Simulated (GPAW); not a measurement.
## Screening of a field by 1T-BiTeBr monolayer

How does 1T-BiTeBr monolayer screen a perpendicular field?

Main program and level: GPAW 26.7.0; GPAW, PAW setups; layer in a repeated cell with vacuum, relaxation of atoms and in-plane cell, in the first sound run; inputs show where later runs differ.

## (1) The starting structure

The cell holds 3 atoms: 1 Br, 1 Bi and 1 Te. Its edges and angles: a = 4.296 Å, b = 4.296 Å, c = 21.111 Å, α = 90.0°, β = 90.0°, γ = 120.0°. Vacuum lies along c.

## (2) Relaxation

Forces are removed first; all later runs use this geometry.

File run.py:

```python
import json
import numpy as np
from ase import Atoms
from ase.filters import FrechetCellFilter
from ase.optimize import BFGS
from gpaw import GPAW, PW

slab = Atoms(
    ['Br', 'Bi', 'Te'],
    positions=[
        [2.14825, 1.24029, 9.00000],
        [0.00000, 0.00000, 10.46413],
        [-0.00000, 2.48059, 12.11082]],
    cell=[[4.2965, 0.0, 0.0], [-2.14825, 3.72088, 0.0], [0.0, 0.0, 21.1108]],
    pbc=[True, True, True])

slab.calc = GPAW(mode=PW(600), xc='PBE', kpts={'size': (9, 9, 1), 'gamma': True},
                 occupations={'name': 'fermi-dirac', 'width': 0.05}, nbands='160%',
                 convergence={'density': 1e-05}, maxiter=200,
                 symmetry={'tolerance': 1e-3}, txt='slab.txt')
result = {}
# The in-plane cell is free; stress needs a cell that repeats along all three vectors
path = []
opt = BFGS(FrechetCellFilter(slab, mask=[1, 1, 0, 0, 0, 1]), maxstep=0.2)
opt.attach(lambda: path.append((slab.get_potential_energy(), slab.positions.tolist(), slab.get_forces().tolist())))
result['relaxed'] = bool(opt.run(fmax=0.02, steps=45))
result['path'] = path
result['cell'] = slab.cell.tolist()
print('in-plane lattice', slab.cell.cellpar().round(4)[[0, 1, 5]])
energy = slab.get_potential_energy()
fermi = slab.calc.get_fermi_level()
v = slab.calc.get_electrostatic_potential().mean((0, 1)) - fermi
n = slab.calc.get_pseudo_density().mean((0, 1))
L = slab.cell[2, 2]
z = np.arange(len(v)) * L / len(v)
low, high = slab.positions[:, 2].min(), slab.positions[:, 2].max()
below, above = np.interp([low - 6.8, high + 6.8], z, v)
slopes = [np.interp(x, z, np.gradient(v, z)) for x in (low - 6.8, high + 6.8)]
eps = np.array([[slab.calc.get_eigenvalues(k, s) for k in range(len(slab.calc.get_ibz_k_points()))]
                for s in range(slab.calc.get_number_of_spins())]) - fermi
top, bottom = eps[eps < 0].max(), eps[eps > 0].min()
dipole = slab.get_dipole_moment()[2]
print(f'energy {energy:.4f} eV, Fermi level {fermi:.4f} eV, dipole {dipole:.5f} e A')
print(f'potential 6.8 A off the faces, from the Fermi level: lower {below:.4f} eV, upper {above:.4f} eV')
print(f'slope of the potential there: lower {slopes[0]:.5f}, upper {slopes[1]:.5f} eV/A')
print(f'nearest levels on the mesh: {top:.4f} and {bottom:.4f} eV')
print('magnetic moment', round(slab.get_magnetic_moment(), 3))
result.update(energy=energy, fermi=fermi, dipole=dipole, below=below, above=above, slopes=slopes, edges=[top, bottom],
              z=z.tolist(), v=v.tolist(), n=n.tolist(), positions=slab.positions.tolist(),
              forces=slab.get_forces(apply_constraint=False).tolist(), moments=slab.get_magnetic_moments().tolist())
json.dump(result, open('result.json', 'w'))
```

On the command line:

```
$ OMP_NUM_THREADS=1 OPENBLAS_NUM_THREADS=1 python run.py
```

The program printed:

```text
Step          Energy          fmax
BFGS:    0      -10.609237        1.689576
BFGS:    1      -10.713045        1.416391
BFGS:    2      -10.939138        0.426037
BFGS:    3      -10.949584        0.248750
BFGS:    4      -10.953119        0.228282
BFGS:    5      -10.958823        0.260818
BFGS:    6      -10.966675        0.232971
BFGS:    7      -10.973675        0.280200
BFGS:    8      -10.978623        0.287285
BFGS:    9      -10.981727        0.196796
BFGS:   10      -10.983525        0.114405
BFGS:   11      -10.984457        0.029764
BFGS:   12      -10.984623        0.006834
in-plane lattice [  4.3408   4.3408 120.    ]
energy -10.9846 eV, Fermi level -2.4360 eV, dipole 0.09517 e A
potential 6.8 A off the faces, from the Fermi level: lower 5.4164 eV, upper 5.2187 eV
slope of the potential there: lower 0.05020, upper 0.05012 eV/A
nearest levels on the mesh: -0.8527 and 0.7403 eV
magnetic moment 0.0
```

Run time: 12 min. Hardware: 1 thread of Arm Neoverse V1, shared host; peak memory 0.49 GiB.

This step gave:

| Item | Value |
| --- | --- |
| dipole along the normal | 0.09517 e·Å |
| levels nearest the Fermi level on the mesh | -0.8527, 0.7403 eV from the Fermi level |

Table of electrostatic potential energy of an electron (without an applied field's), less the Fermi level, planar mean by z:

```csv
z (Å),"electrostatic potential energy of an electron (without an applied field's), less the Fermi level, planar mean (eV)"
0,5.32
1,5.37
2,5.42
3,5.47
4,5.52
5,5.57
6,5.61
7,5.52
8,2.32
9,-5.79
10,-5.20
11,-7.68
12,-9.56
13,-0.856
14,4.59
15,4.99
16,5.06
17,5.11
18,5.16
19,5.21
20,5.26
21,5.31
```

Pseudo valence density, planar mean against z:

| z (Å) | pseudo valence density, planar mean (e/Å³) |
| --- | --- |
| 5.5 | 7.6e-5 |
| 6.0 | 3.5e-4 |
| 6.5 | 0.00167 |
| 7.0 | 0.00830 |
| 7.5 | 0.0408 |
| 8.0 | 0.158 |
| 8.5 | 0.247 |
| 9.0 | 0.268 |
| 9.5 | 0.234 |
| 10.0 | 0.325 |
| 10.5 | 0.868 |
| 11.0 | 0.441 |
| 11.5 | 0.266 |
| 12.0 | 0.190 |
| 12.5 | 0.125 |
| 13.0 | 0.176 |
| 13.5 | 0.0631 |
| 14.0 | 0.0168 |
| 14.5 | 0.00413 |
| 15.0 | 1.0e-3 |
| 15.5 | 2.4e-4 |
| 16.0 | 5.8e-5 |

The relaxation lowered the energy of the cell by 0.375 eV (energies extrapolated to zero smearing; the optimiser's log prints free energies). The largest force left on a free atom is 0.0068 eV/Å.

## (3) Plane waves, PBE

With the geometry fixed, the planar mean of the potential gives the vacuum level on each side.

This step: GPAW, PAW setups; slab in vacuum (GPAW 26.7.0).

The cell differs from the one that the last finished run ended in (c 21.111 → 21.568 Å).

run.py, as its differences from that of step 2:

```diff
@@ -3,4 +3,2 @@
 from ase import Atoms
-from ase.filters import FrechetCellFilter
-from ase.optimize import BFGS
 from gpaw import GPAW, PW
@@ -10,21 +8,14 @@
     positions=[
-        [2.14825, 1.24029, 9.00000],
-        [0.00000, 0.00000, 10.46413],
-        [-0.00000, 2.48059, 12.11082]],
-    cell=[[4.2965, 0.0, 0.0], [-2.14825, 3.72088, 0.0], [0.0, 0.0, 21.1108]],
-    pbc=[True, True, True])
+        [2.17039, 1.25307, 9.00000],
+        [-0.00000, 0.00000, 10.81917],
+        [0.00000, 2.50616, 12.56767]],
+    cell=[[4.34079, -0.0, 0.0], [-2.17039, 3.75923, 0.0], [0.0, 0.0, 21.5677]],
+    pbc=[True, True, False])
 
-slab.calc = GPAW(mode=PW(600), xc='PBE', kpts={'size': (9, 9, 1), 'gamma': True},
+slab.calc = GPAW(mode=PW(400), xc='PBE', kpts={'size': (9, 9, 1), 'gamma': True},
                  occupations={'name': 'fermi-dirac', 'width': 0.05}, nbands='160%',
                  convergence={'density': 1e-05}, maxiter=200,
+                 poissonsolver={'dipolelayer': 'xy'},
                  symmetry={'tolerance': 1e-3}, txt='slab.txt')
 result = {}
-# The in-plane cell is free; stress needs a cell that repeats along all three vectors
-path = []
-opt = BFGS(FrechetCellFilter(slab, mask=[1, 1, 0, 0, 0, 1]), maxstep=0.2)
-opt.attach(lambda: path.append((slab.get_potential_energy(), slab.positions.tolist(), slab.get_forces().tolist())))
-result['relaxed'] = bool(opt.run(fmax=0.02, steps=45))
-result['path'] = path
-result['cell'] = slab.cell.tolist()
-print('in-plane lattice', slab.cell.cellpar().round(4)[[0, 1, 5]])
 energy = slab.get_potential_energy()
```

The program printed:

```text
energy -10.9267 eV, Fermi level -2.5053 eV, dipole 0.07020 e A
potential 6.8 A off the faces, from the Fermi level: lower 5.7195 eV, upper 4.9385 eV
slope of the potential there: lower 0.00001, upper -0.00001 eV/A
nearest levels on the mesh: -0.8543 and 0.7418 eV
magnetic moment 0.0
```

Run time: 40 s. Hardware: 1 thread; peak memory 0.24 GiB.

This step gave:

```
dipole along the normal                    : 0.07020 e·Å
levels nearest the Fermi level on the mesh : -0.8543, 0.7418 eV from the Fermi level
upper work function                        : 4.938 eV
lower work function                        : 5.719 eV
upper ionisation energy                    : 5.793 eV
```

Electrostatic potential energy of an electron (without an applied field's), less the Fermi level, planar mean against z:

```csv
z (Å),"electrostatic potential energy of an electron (without an applied field's), less the Fermi level, planar mean (eV)"
0.0,5.33
0.5,5.72
1.0,5.72
1.5,5.72
2.0,5.72
2.5,5.72
3.0,5.72
3.5,5.72
4.0,5.72
4.5,5.72
5.0,5.72
5.5,5.72
6.0,5.72
6.5,5.71
7.0,5.66
7.5,5.42
8.0,4.24
8.5,-0.766
9.0,-7.79
9.5,-2.61
10.0,-1.67
10.5,-9.55
11.0,-12.1
11.5,-4.53
12.0,-5.26
12.5,-12.3
13.0,-5.79
13.5,1.73
14.0,4.12
14.5,4.74
15.0,4.89
15.5,4.93
16.0,4.94
16.5,4.94
17.0,4.94
17.5,4.94
18.0,4.94
18.5,4.94
19.0,4.94
19.5,4.94
20.0,4.94
20.5,4.94
21.0,4.94
```

Table of pseudo valence density, planar mean by z:

```
z (Å)  pseudo valence density, planar mean (e/Å³)
    5                                      6.4e-6
    6                                      1.5e-4
    7                                     0.00359
    8                                      0.0798
    9                                       0.242
   10                                       0.237
   11                                       0.781
   12                                       0.258
   13                                       0.190
   14                                      0.0349
   15                                     0.00223
   16                                      1.3e-4
   17                                      8.7e-6
```

The layer is gapped, so the Fermi level lies somewhere inside the gap, set by smearing and numerics, and these work functions are no property of the material; the band edges below the vacuum level are. The potential is flat to 1.5e-5 eV/Å where it is read, so the vacuum is wide enough.

## (4) Field on

A uniform field along the normal polarises the slab; the atoms stay fixed, so this is the electronic response alone.

run.py, as its differences from that of step 3:

```diff
@@ -4,2 +4,3 @@
 from gpaw import GPAW, PW
+from gpaw.external import ConstantElectricField
 
@@ -18,2 +19,3 @@
                  poissonsolver={'dipolelayer': 'xy'},
+                 external=ConstantElectricField(-0.2, [0, 0, 1]),
                  symmetry={'tolerance': 1e-3}, txt='slab.txt')
```

The program printed:

```text
energy -10.9226 eV, Fermi level -2.5430 eV, dipole -0.02972 e A
potential 6.8 A off the faces, from the Fermi level: lower 5.2135 eV, upper 5.5430 eV
slope of the potential there: lower 0.00002, upper -0.00002 eV/A
nearest levels on the mesh: -0.8585 and 0.7464 eV
magnetic moment 0.0
```

Elapsed: 2.1 min, on 1 thread; peak memory 0.37 GiB.

Numbers from this step:

```yaml
dipole_along_the_normal: -0.02972 e·Å
levels_nearest_the_fermi_level_on_the_mesh: -0.8585, 0.7464 eV from the Fermi level
potential_below_the_slab_the_applied_field_s_own_ramp_left_out: 5.213 eV from the Fermi level
potential_above_the_slab_the_applied_field_s_own_ramp_left_out: 5.543 eV from the Fermi level
```

Table of electrostatic potential energy of an electron (without an applied field's), less the Fermi level, planar mean by z:

```
z (Å)  electrostatic potential energy of an electron (without an applied field's), less the Fermi level, planar mean (eV)
    0                                                                                                                5.38
    1                                                                                                                5.21
    2                                                                                                                5.21
    3                                                                                                                5.21
    4                                                                                                                5.21
    5                                                                                                                5.21
    6                                                                                                                5.21
    7                                                                                                                5.16
    8                                                                                                                3.78
    9                                                                                                               -8.11
   10                                                                                                               -1.81
   11                                                                                                               -12.1
   12                                                                                                               -5.02
   13                                                                                                               -5.36
   14                                                                                                                4.68
   15                                                                                                                5.49
   16                                                                                                                5.54
   17                                                                                                                5.54
   18                                                                                                                5.54
   19                                                                                                                5.54
   20                                                                                                                5.54
   21                                                                                                                5.54
```

Force by atom:

```csv
atom,x (eV/Å),y (eV/Å),z (eV/Å),size
Br1,0.0000,0.0000,0.0471,0.0471
Bi2,0.0000,0.0000,-0.0720,0.0720
Te3,0.0000,0.0000,0.0242,0.0242
```

The dipole is now -0.0297 e Å, against 0.070 in the run without a field.

## (5) Field on

run.py, as its differences from that of step 4:

```diff
@@ -19,3 +19,3 @@
                  poissonsolver={'dipolelayer': 'xy'},
-                 external=ConstantElectricField(-0.2, [0, 0, 1]),
+                 external=ConstantElectricField(-0.1, [0, 0, 1]),
                  symmetry={'tolerance': 1e-3}, txt='slab.txt')
```

The program printed:

```text
energy -10.9221 eV, Fermi level -2.5239 eV, dipole 0.02040 e A
potential 6.8 A off the faces, from the Fermi level: lower 5.4662 eV, upper 5.2400 eV
slope of the potential there: lower 0.00002, upper -0.00002 eV/A
nearest levels on the mesh: -0.8563 and 0.7443 eV
magnetic moment 0.0
```

Wall time 2 min (1 thread); peak memory 0.37 GiB.

Numbers from this step:

| Property | Result |
| --- | --- |
| dipole along the normal | 0.02040 e·Å |
| levels nearest the Fermi level on the mesh | -0.8563, 0.7443 eV from the Fermi level |
| potential below the slab, the applied field's own ramp left out | 5.466 eV from the Fermi level |
| potential above the slab, the applied field's own ramp left out | 5.240 eV from the Fermi level |

Table of electrostatic potential energy of an electron (without an applied field's), less the Fermi level, planar mean by z:

```csv
z (Å),"electrostatic potential energy of an electron (without an applied field's), less the Fermi level, planar mean (eV)"
0.0,5.35
0.5,5.47
1.0,5.47
1.5,5.47
2.0,5.47
2.5,5.47
3.0,5.47
3.5,5.47
4.0,5.47
4.5,5.47
5.0,5.47
5.5,5.47
6.0,5.46
6.5,5.45
7.0,5.41
7.5,5.17
8.0,4.01
8.5,-0.968
9.0,-7.95
9.5,-2.72
10.0,-1.74
10.5,-9.57
11.0,-12.1
11.5,-4.46
12.0,-5.14
12.5,-12.1
13.0,-5.58
13.5,1.98
14.0,4.40
14.5,5.03
15.0,5.19
15.5,5.23
16.0,5.24
16.5,5.24
17.0,5.24
17.5,5.24
18.0,5.24
18.5,5.24
19.0,5.24
19.5,5.24
20.0,5.24
20.5,5.24
21.0,5.24
```

The dipole is now 0.0204 e Å, against 0.070 in the run without a field.

(Continued in part 2 of 3.)

[Logs are printed without paths, hosts, clocks, repeated set-up lines and the standing remarks that a program may print on its own settings, such as how far it seeks lower states.]

[Hosts, paths, dates, database ids (printed as entryN), source tags and the programs' standing remarks are cut or masked in the printed files.]
